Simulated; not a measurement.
**One atom changed in random zinc-blende (Al, Ga, In)P solid solution**

Question: what does Zn on a Ga site do to the bonds and levels near the site?

Method: Kohn-Sham DFT, PBE, PAW set soft_1, plane waves.

**1. The starting structure**

The cell holds 64 atoms: 11 In, 32 P, 10 Al and 11 Ga. Its edges and angles: a = 11.188 Å, b = 11.188 Å, c = 11.188 Å, α = 90.0°, β = 90.0°, γ = 90.0°. Zinc-blende lattice (a = 5.594 A, set from the end members), 2 x 2 x 2 cells, metal sites filled at random with 10 Al, 11 Ga, 11 In; every coordinate displaced by a Gaussian of 0.05 A.

**2. Running it**

ASE makes the structure inside the script; the seeds are typed, so the same atoms come back each time. The cell is 11.1 Å or more across in its periodic directions, and the Γ point alone is taken as a first sampling. A smearing of 0.025 eV is typed, for levels that come near the Fermi level; it changes nothing where a wide gap is open. The PAW files are read from a folder beside the script (unnamed code's set soft_1), and the density starts from superposed atoms. No cutoff is typed, so the potentials' recommended one is used (420 eV). Relaxations have a force tolerance of 0.05 eV/Å and at most 120 steps, at fixed cell. The atoms of both cells are relaxed, so that the comparison isn't against displaced atoms; any strain of the cell stays. The changed cell has an odd number of electrons, so it gets spin and a small starting moment near the site.

Input file local_change.py:

```python
import time
import warnings
from pathlib import Path
import numpy as np
from ase.build import bulk
from ase.geometry import find_mic
import dft as az

warnings.simplefilter("ignore", az.DeckWarning)
u = bulk('AlP', 'zincblende', a=5.594, cubic=True)
atoms = u.repeat([2, 2, 2])
rng = np.random.default_rng(110)
sites = rng.permutation([a.index for a in atoms if a.symbol == 'Al'])
new = ['Ga'] * 11 + ['In'] * 11
for k, e in zip(sites, new): atoms[k].symbol = e
atoms.rattle(0.05, seed=110)
atoms.wrap()
print("formula", atoms.get_chemical_formula(mode="reduce") if len(atoms) < 20 else atoms.get_chemical_formula())
print("cell (A, deg)", np.round(atoms.cell.cellpar(), 3))

def setup(atoms):
    calc = (
        az.Crystal.from_ase(atoms)
        .calculation()
        .functional("pbe")
        .pseudopotentials("paw", paw={"folder": "./paw"}, xc_functional="pbe")
        .kpoints(1, 1, 1)
        .occupations("fermi_dirac", width=0.025)
    )
    return calc.spin("collinear") if atoms.get_initial_magnetic_moments().any() else calc

def relaxed(atoms):
    steps = []
    calc = setup(atoms).relax(force_tolerance=0.05, max_steps=120).forces()
    keep = lambda event: steps.append(event["data"]) if event["event"] == "relax_step" and event["data"].get("accepted", True) else None
    try:
        az.Session.from_yaml(calc.to_yaml()).plan(threads=4).execute(on_event=keep)
    except az.NonConvergedError as error:
        print("relaxation stopped at the step limit:", str(error).split(". ")[0])
    final = atoms.copy()
    final.set_cell(steps[-1].get("cell_ang", atoms.cell))
    final.positions = steps[-1]["positions_ang"]
    print(f"{len(steps)} steps, energy change {steps[-1]['lagrangian_ev'] - steps[0]['lagrangian_ev']:+.3f} eV, largest force component {steps[-1]['allowed_force_max_ev_ang']:.3f} eV/A", flush=True)
    return final

def gap_of(report):
    e = np.concatenate(report["eigenvalues_ev"]); f = np.concatenate(report["occupations"])
    f = f / f.max()  # a half-filled level counts on both sides, so the gap is then zero
    return e[f > 0.3].max(), e[f < 0.7].min()

site = 52
where = atoms.positions[site].copy()
changed = atoms.copy()
changed[site].symbol = "Zn"
near = np.argsort(np.linalg.norm(find_mic(changed.positions - where, changed.cell)[0], axis=1))[:4]
moments = np.zeros(len(changed))
moments[near] = 0.25  # an odd electron count needs spin
changed.set_initial_magnetic_moments(moments)
valence = {'In': 13, 'P': 5, 'Al': 3, 'Zn': 12, 'Ga': 13}
results = {}
for name, cell in (("as built", atoms), ("Zn on site 52", changed)):
    start = time.time()
    final = relaxed(cell)
    final.set_constraint()
    out = setup(final).forces().band_table().populations(orbitals="intrinsic").run(threads=4)
    r = out.report
    rows = np.genfromtxt(Path(out.write_results(name.replace(" ", "_"))) / "populations.tsv", dtype=str, comments="#")
    q = np.array([valence[x] for x in final.symbols]) - np.bincount(rows[:, 0].astype(int), weights=rows[:, 4:].astype(float).sum(1))
    homo, lumo = gap_of(r)
    results[name] = r["free_energy_ev"]
    print(f"\n{name}: F = {r['free_energy_ev']:.4f} eV, gap {max(lumo - homo, 0):.3f} eV, moment {r['magnetization_mub']:.2f} muB, largest force {np.linalg.norm(r['forces_ev_ang'], axis=1).max():.3f} eV/A, {time.time() - start:.0f} s")
    centre = final.positions[site] if len(final) == len(atoms) else where
    where = centre
    d = np.linalg.norm(find_mic(final.positions - centre, final.cell)[0], axis=1)
    moved = np.linalg.norm(find_mic(final.positions - cell.positions, final.cell)[0], axis=1)
    print("  nearest the site: atom, distance (A), charge (e), move in the relaxation (A)")
    for a in np.argsort(d)[:9]:
        print(f"  {final.symbols[a]:2s}{a:4d} {d[a]:7.3f} {q[a]:+7.3f} {moved[a]:7.3f}")
    levels = np.sort(np.concatenate(r["eigenvalues_ev"])) - r["fermi_energy_ev"]
    middle = np.searchsorted(levels, 0)
    print("  levels about E_F (eV):", levels[max(middle - 6, 0) : middle + 6].round(2).tolist())
first, second = results.values()
print(f"\nF(changed) - F(as built) = {second - first:.3f} eV (no chemical potentials taken off)")
```

The run is started by

```sh
$ python local_change.py
```

The program printed:

```text
formula Al10Ga11In11P32
cell (A, deg) [11.188 11.188 11.188 90.    90.    90.   ]
4 steps, energy change -5.701 eV, largest force component 0.050 eV/A

as built: F = -132769.0793 eV, gap 1.502 eV, moment 0.00 muB, largest force 0.057 eV/A, 58 s
  nearest the site: atom, distance (A), charge (e), move in the relaxation (A)
  Ga  52   0.000  +0.115   0.070
  P   49   2.367  -0.206   0.164
  P   53   2.375  -0.236   0.107
  P   39   2.377  -0.182   0.113
  P   35   2.412  -0.338   0.052
  Al  46   3.831  +0.412   0.156
  Al   2   3.843  +0.411   0.047
  Ga  38   3.879  +0.107   0.059
  Ga  18   3.886  +0.120   0.076
  levels about E_F (eV): [-1.56, -1.54, -1.49, -0.79, -0.78, -0.76, 0.75, 0.81, 0.83, 0.85, 0.99, 1.01]
RunWarning: the starting moments were not kept: the SCF closed with an absolute magnetisation of 3.4e-3 μB, where they sum to 1 μB in size (4 sites). That is at most 0.1 of that sum. Measured as dr2_m measures the in/out step, that magnetisation stands 1.3e-7 eV from none [...]
RunWarning: the starting moments were not kept: the SCF closed with an absolute magnetisation of 1.1e-3 μB, where they sum to 1 μB in size (4 sites). That is at most 0.1 of that sum. Measured as dr2_m measures the in/out step, that magnetisation stands 1.2e-8 eV from none [...]
RunWarning: the starting moments were not kept: the SCF closed with an absolute magnetisation of 1.6e-4 μB, where they sum to 1 μB in size (4 sites). That is at most 0.1 of that sum. Measured as dr2_m measures the in/out step [...]
RunWarning: the starting moments were not kept: the SCF closed with an absolute magnetisation of 1.4e-5 μB, where they sum to 1 μB in size (4 sites). That is at most 0.1 of that sum. Measured as dr2_m measures the in/out step [...]
4 steps, energy change -5.692 eV, largest force component 0.031 eV/A
RunWarning: the starting moments were not kept: the SCF closed with an absolute magnetisation of 2.3e-4 μB, where they sum to 1 μB in size (4 sites). That is at most 0.1 of that sum. Measured as dr2_m measures the in/out step [...]

Zn on site 52: F = -132304.3327 eV, gap 0.000 eV, moment 0.00 muB, largest force 0.039 eV/A, 147 s
  nearest the site: atom, distance (A), charge (e), move in the relaxation (A)
  Zn  52   0.000  +1.294   0.077
  P   49   2.364  -0.520   0.182
  P   53   2.382  -0.543   0.122
  P   39   2.382  -0.487   0.111
  P   35   2.397  -0.667   0.046
  Al  46   3.794  +0.403   0.179
  Al   2   3.824  +0.401   0.038
  Ga  38   3.851  +0.100   0.079
  Al  24   3.897  +0.400   0.078
  levels about E_F (eV): [-0.08, -0.08, -0.05, -0.05, -0.01, -0.01, 1.49, 1.49, 1.53, 1.53, 1.54, 1.54]

F(changed) - F(as built) = 464.747 eV (no chemical potentials taken off)
```

Elapsed: 3.4 min, on 4 threads of Arm Neoverse V1, shared host; peak memory 2.7 GiB; 13 min of CPU time.

**3. Outcome**

```yaml
distance_to_the_4_nearest_p: 2.383 → 2.381 Å on average
energy_difference_no_chemical_potentials: 464.75 eV
host_s_gap_on_the_mesh: 1.50 eV; 1.5 eV among the printed levels after the change
moment_of_the_changed_cell: 0.00 μB
```

**Reading.** With Zn in place of Ga the distance from the site to its first shell goes from 2.383 to 2.381 Å for the 4 P. A gap of 1.5 eV remains among the printed levels, near the host's 1.50 eV, and the Fermi level lies below it, among the highest filled levels of the host: the new atom acts as an acceptor. Local and semilocal functionals tend to spread such a carrier more than it should. The cell ends with a moment of 0.00 μB, which fits a carrier that is spread out and unpolarised under this smearing. Only the neutral cell was run, with its images one cell apart, and the energy difference becomes a formation energy only with chemical potentials. Unless the band edges fold onto the sampled k-points, the gap at this level is narrower than the printed one, by up to an eV in wide bands, and a small gap may close. Local and semilocal functionals put gaps too low. The k-sampling is coarse for a crystal this narrow and wasn't tested: gaps can be off by tenths of an eV or more and small forces by their own size; differences on the same mesh are the more reliable part, a hybrid's apart. Notices that the program raised in these runs, those on memory apart (the script silences some of them): seeded moment not kept.

[Logs are printed without paths, hosts, clocks, repeated set-up lines and the standing remarks that a program may print on its own settings, such as how far it seeks lower states.]

[Hosts, paths, dates, database ids (printed as entryN), source tags and the programs' standing remarks are cut or masked in the printed files.]

[Scripts of this kind were picked in part by their result: those with far moves, changed bonds, near-zero gaps or large misses at database cells are mostly left out.]
